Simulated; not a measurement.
## Rh(111) / 5.0 Å vacuum / Rh(111): how fine must the k-mesh be?: cost of one run

unnamed code; plane-wave DFT, PBE, PAW files; density and current solved under bias between two reservoirs (Landauer), atoms on ideal sites; PAW set soft_1. The cell holds 24 atoms.

input.yaml

```yaml
crystal:
  lattice:
    - [2.6891977995, 0.0, 0.0]
    - [-1.3445988998, 2.3289136102, 0.0]
    - [0.0, 0.0, 67.3058577926]
  atoms:
    - { symbol: Rh, position: [0.0, 0.0, 0.1040028347] }
    - { symbol: Rh, position: [0.3333333333, 0.6666666667, 0.1366258616] }
    - { symbol: Rh, position: [0.6666666667, 0.3333333333, 0.1692488884] }
[... 15 atom lines left out ...]
    - { symbol: Rh, position: [0.3333333333, 0.6666666667, 0.7328820309] }
    - { symbol: Rh, position: [0.6666666667, 0.3333333333, 0.7655050578] }
    - { symbol: Rh, position: [0.0, 0.0, 0.7981280847] }
    - { symbol: Rh, position: [0.3333333333, 0.6666666667, 0.8307511116] }
    - { symbol: Rh, position: [0.6666666667, 0.3333333333, 0.8633741384] }
    - { symbol: Rh, position: [0.0, 0.0, 0.8959971653] }
kpoints:
  mp_grid: { grid: [8, 8, 1] }
hamiltonian:
  xc: pbe
  pseudopotentials: { kind: paw, paw: { folder: soft_1 } }
scf:
  occupations: { method: fermi_dirac, width: 0.1 }
  max_iter: 80
output:
  current_voltage:
    leads: [[5, 6], [17, 18]]
    bias: [0.5]
    kmesh: [12, 12]
    de: 0.036
    electrode_ends: [11, 12]
  write_potential: true
  write_density: true
  volumetric_format: npy
```

Launch:

```bash
$ dft run input.yaml --threads 4 --pin off --max-ram 15360MiB --backend cpu --events-out ev --progress --plain --runs-dir out
```

The cutoff in use is 420 eV. For reference, a run of the same kind (24 atoms, 21 k-points, 245 bands and 8,367 plane waves; 12 SCF cycles) took 13 min and 4 GiB on the same hardware.

Q: Estimate wall time and peak memory on 4 threads of Arm Neoverse V1, shared host.

A cutoff of 420 eV is a sphere of radius 10.5 Å⁻¹, so a cell of 422 Å³ holds about V·G³/6π² = 8,238 plane waves. At two electrons a band, the 408 electrons need 204 bands, and 41 more are carried. Symmetry cuts the 8×8×1 mesh from 64 to 10 points. The run has 10 k-points, 245 bands and 8,367 plane waves. Taking the work of a cycle as k-points × spins × bands × plane waves, that is 0.48 times the reference, or 6.1 min at the reference's 12 cycles. The run needed as many. One copy of the wavefunctions takes 0.31 GiB at 16 bytes a coefficient, against 0.64 GiB in the reference; grids, projectors and work arrays come on top. Measured: about 4.3 min, with a peak of 3.3 GiB. The run was quicker than this simple count says.

[Logs are printed without paths, hosts, clocks, repeated set-up lines and the standing remarks that a program may print on its own settings, such as how far it seeks lower states.]

[Hosts, paths, dates, database ids (printed as entryN), source tags and the programs' standing remarks are cut or masked in the printed files.]
